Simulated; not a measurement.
# What other settings do to the phonons of RbH (model cell, started as layered BN type)

Which inputs matter for the phonons of RbH (model cell, started as layered BN type), and which break the run?

Calculated with an electronic-structure code; DFT PBEsol, scalar-relativistic, plane waves, PAW; PAW set soft_1.

This is a report of a sequence of runs, with most program output left out.

The structure was built from a prototype and need not be the compound's stable phase.

## Step 1: Starting point

The structure is hexagonal, space group P6_3/mmc (No. 194). Conventional cell: a = 4.955 Å, b = 4.955 Å, c = 5.889 Å, α = 90.00°, β = 90.00°, γ = 120.00°. Nearest to Rb lie 5 H at 2.86 to 2.94 Å. Nearest to H lie 5 Rb at 2.86 to 2.94 Å. Farther neighbours are not listed.

## Step 2: Linear response at the zone centre

The cell comes from relaxations at this level that are not shown. The zone centre comes first: it holds the modes that light can see, as far as symmetry allows. The response to a homogeneous field gives the Born charges and the dielectric tensor, and its change with displacement the Raman tensors.

Input file input.yaml:

```yaml
crystal:
  lattice:
    - [4.9551563078, 0.0, 0.0]
    - [-2.4775781539, 4.2912912423, 0.0]
    - [0.0, 0.0, 5.8887922769]
  atoms:
    - { symbol: Rb, position: [0.3333333333, 0.6666666667, 0.25] }
    - { symbol: Rb, position: [0.6666666667, 0.3333333333, 0.75] }
    - { symbol: H, position: [0.6666666667, 0.3333333333, 0.25] }
    - { symbol: H, position: [0.3333333333, 0.6666666667, 0.75] }
kpoints:
  mp_grid: { grid: [6, 6, 4] }
hamiltonian:
  xc: pbesol
  pseudopotentials: { kind: paw, paw: { folder: soft_1 }, xc_functional: pbe }
scf:
  occupations: { method: fixed }
output:
  eigenvalues: true
phonons:
  method: dfpt
  dielectric: true
  rigid_motions: translations
  raman: true
```

Command:

```console
dft run input.yaml --threads 4 --pin off --max-ram 10240MiB --backend cpu --events-out ev --progress --plain --runs-dir out
```

It took 60 s on 4 threads of Intel Xeon Platinum 8488C (Sapphire Rapids), shared host; peak memory 1.1 GiB; 3.8 min of CPU time.

This step gave:

- gap on the k-mesh: 3.152 eV
- volume per atom: 31.30 Å³
- sum-rule residual before enforcement: 1.35e-4 eV/Å²
- miss of the charge sum rule: 0.002069 e
- estimated error of the dielectric tensor: 0.005263
- estimated error of the Born charges: 0.01039 e
- point group: 6/mmm
- highest optical mode at the zone centre (no LO-TO term): 568.1 cm⁻¹
- lowest optical zone-centre mode: 54.73 cm⁻¹
- mean high-frequency dielectric constant: 2.538
- largest Born charge (third of the trace): 0.9563 e
- mean static dielectric constant: 5.663
- top of the zone-centre spectrum with the field: 727.7 cm⁻¹

Without the LO-TO term. Patterns of degenerate modes are one choice out of their space. Modes at Γ, with each element's share of the kinetic energy:

```csv
mode,frequency (cm⁻¹),symmetry,Rb %,H %
1,0.0,acoustic,99,1
2,0.0,acoustic,99,1
3,0.0,acoustic,99,1
4,54.7,E2g,99,1
5,54.7,E2g,99,1
6,86.4,B1g,100,0
7,440.9,A2u,1,99
8,513.0,E1u,1,99
9,513.0,E1u,1,99
10,524.0,E2g,1,99
11,524.0,E2g,1,99
12,568.1,B1g,0,100
```

Displacements in mode 5 (54.7 cm⁻¹), the largest set to 1:
```
Rb1 -0.09  1.00  0.00
Rb2  0.09 -1.00  0.00
H3  -0.06  0.67  0.00
H4   0.06 -0.67  0.00
```

Displacements in mode 9 (513.0 cm⁻¹), the largest set to 1:
```
Rb1  0.00 -0.01  0.00
Rb2  0.00 -0.01  0.00
H3   0.00  1.00  0.00
H4   0.00  1.00  0.00
```

Before it was imposed, the acoustic sum rule was missed by 1.3e-4 eV/Å² and the charge sum rule by 0.0021 e. Small misses are needed for a sound result but don't prove that mesh and cutoff are converged. The lowest optical mode is real, 54.7 cm⁻¹.

## Step 3: The dispersion

Stability and thermal properties need the whole zone. Linear response on a 3×3×2 q mesh gives force constants as far as a supercell of that size would, and the tensors from the zone-centre run are typed in so that the long-range dipole term is interpolated apart.

input.yaml, the sections that differ from step 2:

```yaml
phonons:
  method: dfpt
  qmesh: [3, 3, 2]
  temperatures: { t_max: 1000, t_step: 50 }
  qpath:
    path:
      - [[0.0, 0.0, 0.0], [0.5, 0.0, 0.0], [0.33333333, 0.33333333, 0.0], [0.0, 0.0, 0.0], [0.0, 0.0, 0.5], [0.5, 0.0, 0.5], [0.33333333, 0.33333333, 0.5], [0.0, 0.0, 0.5]]
      - [[0.5, 0.0, 0.5], [0.5, 0.0, 0.0]]
      - [[0.33333333, 0.33333333, 0.5], [0.33333333, 0.33333333, 0.0]]
    npoints: 10
  non_analytic_term:
    high_frequency_dielectric_tensor: [[2.5013, 0.0, 0.0], [0.0, 2.5013, 0.0], [0.0, 0.0, 2.61]]
    born_effective_charges:
      - { species: Rb, tensor: [[0.919, 0.0, 0.0], [0.0, 0.919, 0.0], [0.0, 0.0, 1.0309]] }
      - { species: Rb, tensor: [[0.919, 0.0, 0.0], [0.0, 0.919, 0.0], [0.0, 0.0, 1.0309]] }
      - { species: H, tensor: [[-0.919, 0.0, 0.0], [0.0, -0.919, 0.0], [0.0, 0.0, -1.0309]] }
      - { species: H, tensor: [[-0.919, 0.0, 0.0], [0.0, -0.919, 0.0], [0.0, 0.0, -1.0309]] }
    source: "zone-centre run at this cell"
# crystal, kpoints, hamiltonian, scf, output: as in step 2
```

The job ended after 39 s (4 threads; peak memory 0.75 GiB).

Numbers from this step:

- sum-rule residual before enforcement: 7.88e-5 eV/Å²
- lowest frequency on the path: 0 cm⁻¹
- highest frequency on the path or at a solved wavevector: 727.7 cm⁻¹
- mean frequency: 311.6 cm⁻¹
- Debye temperature (second moment): 752 K
- logarithmic mean frequency: 176.7 cm⁻¹
- lowest mode on the q mesh (acoustic modes at Γ apart): 17.53 cm⁻¹
- zero-point energy per atom: 57.94 meV
- heat capacity at 300 K: 19.41 J/(mol atoms K)
- vibrational entropy at 300 K: 32.35 J/(mol atoms K)
- edges of the widest gap between branches, on path and mesh: 88.2, 440.9 cm⁻¹

Frequencies (cm⁻¹) solved at each irreducible wavevector; negative means imaginary. Frequencies by wavevector, by row:

```csv
q in reciprocal lattice units,star,mode 1,mode 2,mode 3,mode 4,mode 10,mode 11,mode 12
0 0 0,1,0,0,0,54.7,524,524,568.1
0 0 -0.5,1,40.8,40.8,40.8,40.8,522.9,671,671
0 0.3333 0,6,17.5,40.6,56,65.6,540.5,595.7,692.1
0 0.3333 -0.5,6,50.5,50.5,53.7,53.7,514.4,695.8,695.8
0.3333 0.3333 0,2,41.6,60.8,60.8,68.3,596.1,620.2,620.2
0.3333 0.3333 -0.5,2,50.7,50.7,71.1,71.1,548.1,683.5,683.5
```

Symmetry leaves 6 wavevectors to solve. The lowest mode among them, the acoustic zeros apart, lies at q = (0, 0.333, 0) and is real, 17.5 cm⁻¹.

## Step 4: Test: the unrelaxed cell

The change under test: the unrelaxed cell. Away from rest the second derivatives are not those of a minimum. Against the base run the input also has a 2×2×2 q mesh, its own field response in place of the typed tensors and a cap on SCF iterations.

Input file input.yaml:

```yaml
crystal:
  lattice:
    - [4.65298, 0.0, 0.0]
    - [-2.32649, 4.0296, 0.0]
    - [0.0, 0.0, 6.716]
  atoms:
    - { symbol: Rb, position: [0.333333, 0.666667, 0.25] }
    - { symbol: Rb, position: [0.666667, 0.333333, 0.75] }
    - { symbol: H, position: [0.666667, 0.333333, 0.25] }
    - { symbol: H, position: [0.333333, 0.666667, 0.75] }
kpoints:
  mp_grid: { grid: [6, 6, 4] }
hamiltonian:
  xc: pbesol
  pseudopotentials: { kind: paw, paw: { folder: soft_1 }, xc_functional: pbe }
scf:
  occupations: { method: fixed }
  max_iter: 60
output:
  eigenvalues: true
phonons:
  method: dfpt
  dielectric: true
  rigid_motions: translations
  qmesh: [2, 2, 2]
  temperatures: { t_max: 1000, t_step: 50 }
  qpath:
    path:
      - [[0.0, 0.0, 0.0], [0.5, 0.0, 0.0], [0.33333333, 0.33333333, 0.0], [0.0, 0.0, 0.0], [0.0, 0.0, 0.5], [0.5, 0.0, 0.5], [0.33333333, 0.33333333, 0.5], [0.0, 0.0, 0.5]]
      - [[0.5, 0.0, 0.5], [0.5, 0.0, 0.0]]
      - [[0.33333333, 0.33333333, 0.5], [0.33333333, 0.33333333, 0.0]]
    npoints: 10
```

Run time: 28 s. Hardware: 4 threads; peak memory 0.73 GiB.

The run finished. A setting was moved off its sound value on purpose, so it serves as a test and not as the result.

The fault put into the input: phonons at the unrelaxed input cell.

## Step 5: Test: shifted k mesh

The change under test: shifted k mesh. A shifted mesh samples other points and can lower the symmetry. Against the base run the input also has a 2×2×2 q mesh and its own field response in place of the typed tensors.

input.yaml, the sections that differ from step 4:

```yaml
crystal:
  lattice:
    - [4.9551563078, 0.0, 0.0]
    - [-2.4775781539, 4.2912912423, 0.0]
    - [0.0, 0.0, 5.8887922769]
  atoms:
    - { symbol: Rb, position: [0.3333333333, 0.6666666667, 0.25] }
    - { symbol: Rb, position: [0.6666666667, 0.3333333333, 0.75] }
    - { symbol: H, position: [0.6666666667, 0.3333333333, 0.25] }
    - { symbol: H, position: [0.3333333333, 0.6666666667, 0.75] }
kpoints:
  mp_grid: { grid: [6, 6, 4], shift: [0.5, 0.5, 0.5] }
scf:
  occupations: { method: fixed }
# hamiltonian, output, phonons: as in step 4
```

It took 41 s on 4 threads; peak memory 0.87 GiB; 2.5 min of CPU time.

This step gave:

| Item | Value |
| --- | --- |
| gap on the k-mesh | 3.248 eV |
| sum-rule residual before enforcement | 1.97e-4 eV/Å² |
| miss of the charge sum rule | 0.003008 e |
| estimated error of the dielectric tensor | 0.006374 |
| estimated error of the Born charges | 0.01060 e |
| highest frequency on the path or at a solved wavevector | 727.8 cm⁻¹ |
| mean frequency | 311.3 cm⁻¹ |
| Debye temperature (second moment) | 751 K |
| logarithmic mean frequency | 176.9 cm⁻¹ |
| lowest optical zone-centre mode | 54.78 cm⁻¹ |
| mean high-frequency dielectric constant | 2.537 |
| largest Born charge (third of the trace) | 0.9564 e |
| mean static dielectric constant | 5.662 |
| top of the zone-centre spectrum with the field | 727.8 cm⁻¹ |
| lowest mode on the q mesh (acoustic modes at Γ apart) | 20.25 cm⁻¹ |
| zero-point energy per atom | 57.89 meV |

Frequencies (cm⁻¹) solved at each irreducible wavevector; negative means imaginary. Frequencies by wavevector, by row:

```csv
q in reciprocal lattice units,star,mode 1,mode 2,mode 3,mode 4,mode 10,mode 11,mode 12
0 0 0,1,0,0,0,54.8,524.1,524.1,568.1
0 0 -0.5,1,40.8,40.8,40.8,40.8,522.9,671,671
0 -0.5 0,2,20.2,51.1,66.4,69,536.3,626.4,668.2
0 -0.5 -0.5,2,53.5,53.5,54.8,54.8,511.6,697.5,697.5
-0.5 -0.5 0,1,20.2,51.1,66.4,69,536.3,626.4,668.2
-0.5 -0.5 -0.5,1,53.5,53.5,54.8,54.8,511.6,697.5,697.5
```

Without the LO-TO term. Patterns of degenerate modes are one choice out of their space. The modes at Γ (shares of kinetic energy by element, %):

```csv
mode,frequency (cm⁻¹),symmetry,Rb %,H %
1,0.0,acoustic,99,1
2,0.0,acoustic,99,1
3,0.0,acoustic,99,1
4,54.8,E2g,99,1
5,54.8,E2g,99,1
6,86.4,B1g,100,0
7,441.0,A2u,1,99
8,513.1,E1u,1,99
9,513.1,E1u,1,99
10,524.1,E2g,1,99
11,524.1,E2g,1,99
12,568.1,B1g,0,100
```

With shifted k mesh the modes at Γ move by up to 0.1 cm⁻¹.

## Step 6: Test: response accuracy high

The change under test: response accuracy high. The key sets when the response loops end. Against the base run the input also has a 2×2×2 q mesh and its own field response in place of the typed tensors.

Edit input.yaml of step 5 so:

```diff
@@ -11,3 +11,3 @@
 kpoints:
-  mp_grid: { grid: [6, 6, 4], shift: [0.5, 0.5, 0.5] }
+  mp_grid: { grid: [6, 6, 4] }
 hamiltonian:
@@ -31 +31,2 @@
     npoints: 10
+  response_accuracy: high
```

Wall time 39 s (4 threads); peak memory 0.74 GiB.

Numbers from this step:

```yaml
gap_on_the_k_mesh: 3.152 eV
sum_rule_residual_before_enforcement: 1.33e-4 eV/Å²
miss_of_the_charge_sum_rule: 0.002533 e
estimated_error_of_the_dielectric_tensor: 0.006071
estimated_error_of_the_born_charges: 0.01057 e
lowest_optical_zone_centre_mode: 54.73 cm⁻¹
largest_born_charge_third_of_the_trace: 0.9563 e
edges_of_the_widest_gap_between_branches_on_path_and_mesh: 88.3, 440.9 cm⁻¹
```

Frequencies (cm⁻¹) solved at each irreducible wavevector; negative means imaginary. Frequencies by wavevector, by row:

```csv
q in reciprocal lattice units,star,mode 1,mode 2,mode 3,mode 4,mode 10,mode 11,mode 12
0 0 0,1,0,0,0,54.7,524,524,568.1
0 0 -0.5,1,40.8,40.8,40.8,40.8,522.9,671,671
0 -0.5 0,3,20.2,51.1,66.4,68.9,536.1,626.4,668.2
0 -0.5 -0.5,3,53.5,53.5,54.8,54.8,511.6,697.5,697.5
```

Without the LO-TO term. Patterns of degenerate modes are one choice out of their space. The modes at Γ (shares of kinetic energy by element, %):

(Unchanged from step 2.)

With response accuracy high the modes at Γ move by less than 0.1 cm⁻¹.

## Step 7: Summary of results

```
highest optical mode at the zone centre (no LO-TO term), base                   : 568 cm⁻¹
lowest optical zone-centre mode, base                                           : 54.7 cm⁻¹
highest optical mode at the zone centre (no LO-TO term), shifted k mesh         : 568 cm⁻¹
lowest optical zone-centre mode, shifted k mesh                                 : 54.8 cm⁻¹
highest optical mode at the zone centre (no LO-TO term), response accuracy high : 568 cm⁻¹
lowest optical zone-centre mode, response accuracy high                         : 54.7 cm⁻¹
```

In words: Of the tests that ran, the largest move (700.2 cm⁻¹) comes with the unrelaxed cell. With the unrelaxed cell the modes at Γ move by up to 700.2 cm⁻¹, and the result is not to be trusted. With shifted k mesh the modes at Γ move by up to 0.1 cm⁻¹. With response accuracy high the modes at Γ move by less than 0.1 cm⁻¹. The program warns that the interpolation holds no quadrupole term, so branches close to Γ can be off in this crystal. The PAW files were made for PBE and serve the other functionals too. The starting cell was built on a prototype and not taken from a measurement, so the phase need not exist. These are harmonic frequencies at zero temperature: anharmonic shifts, linewidths and thermal expansion are left out.

[Logs are printed without paths, hosts, clocks, repeated set-up lines and the standing remarks that a program may print on its own settings, such as how far it seeks lower states.]

[Hosts, paths, dates, database ids (printed as entryN), source tags and the programs' standing remarks are cut or masked in the printed files.]
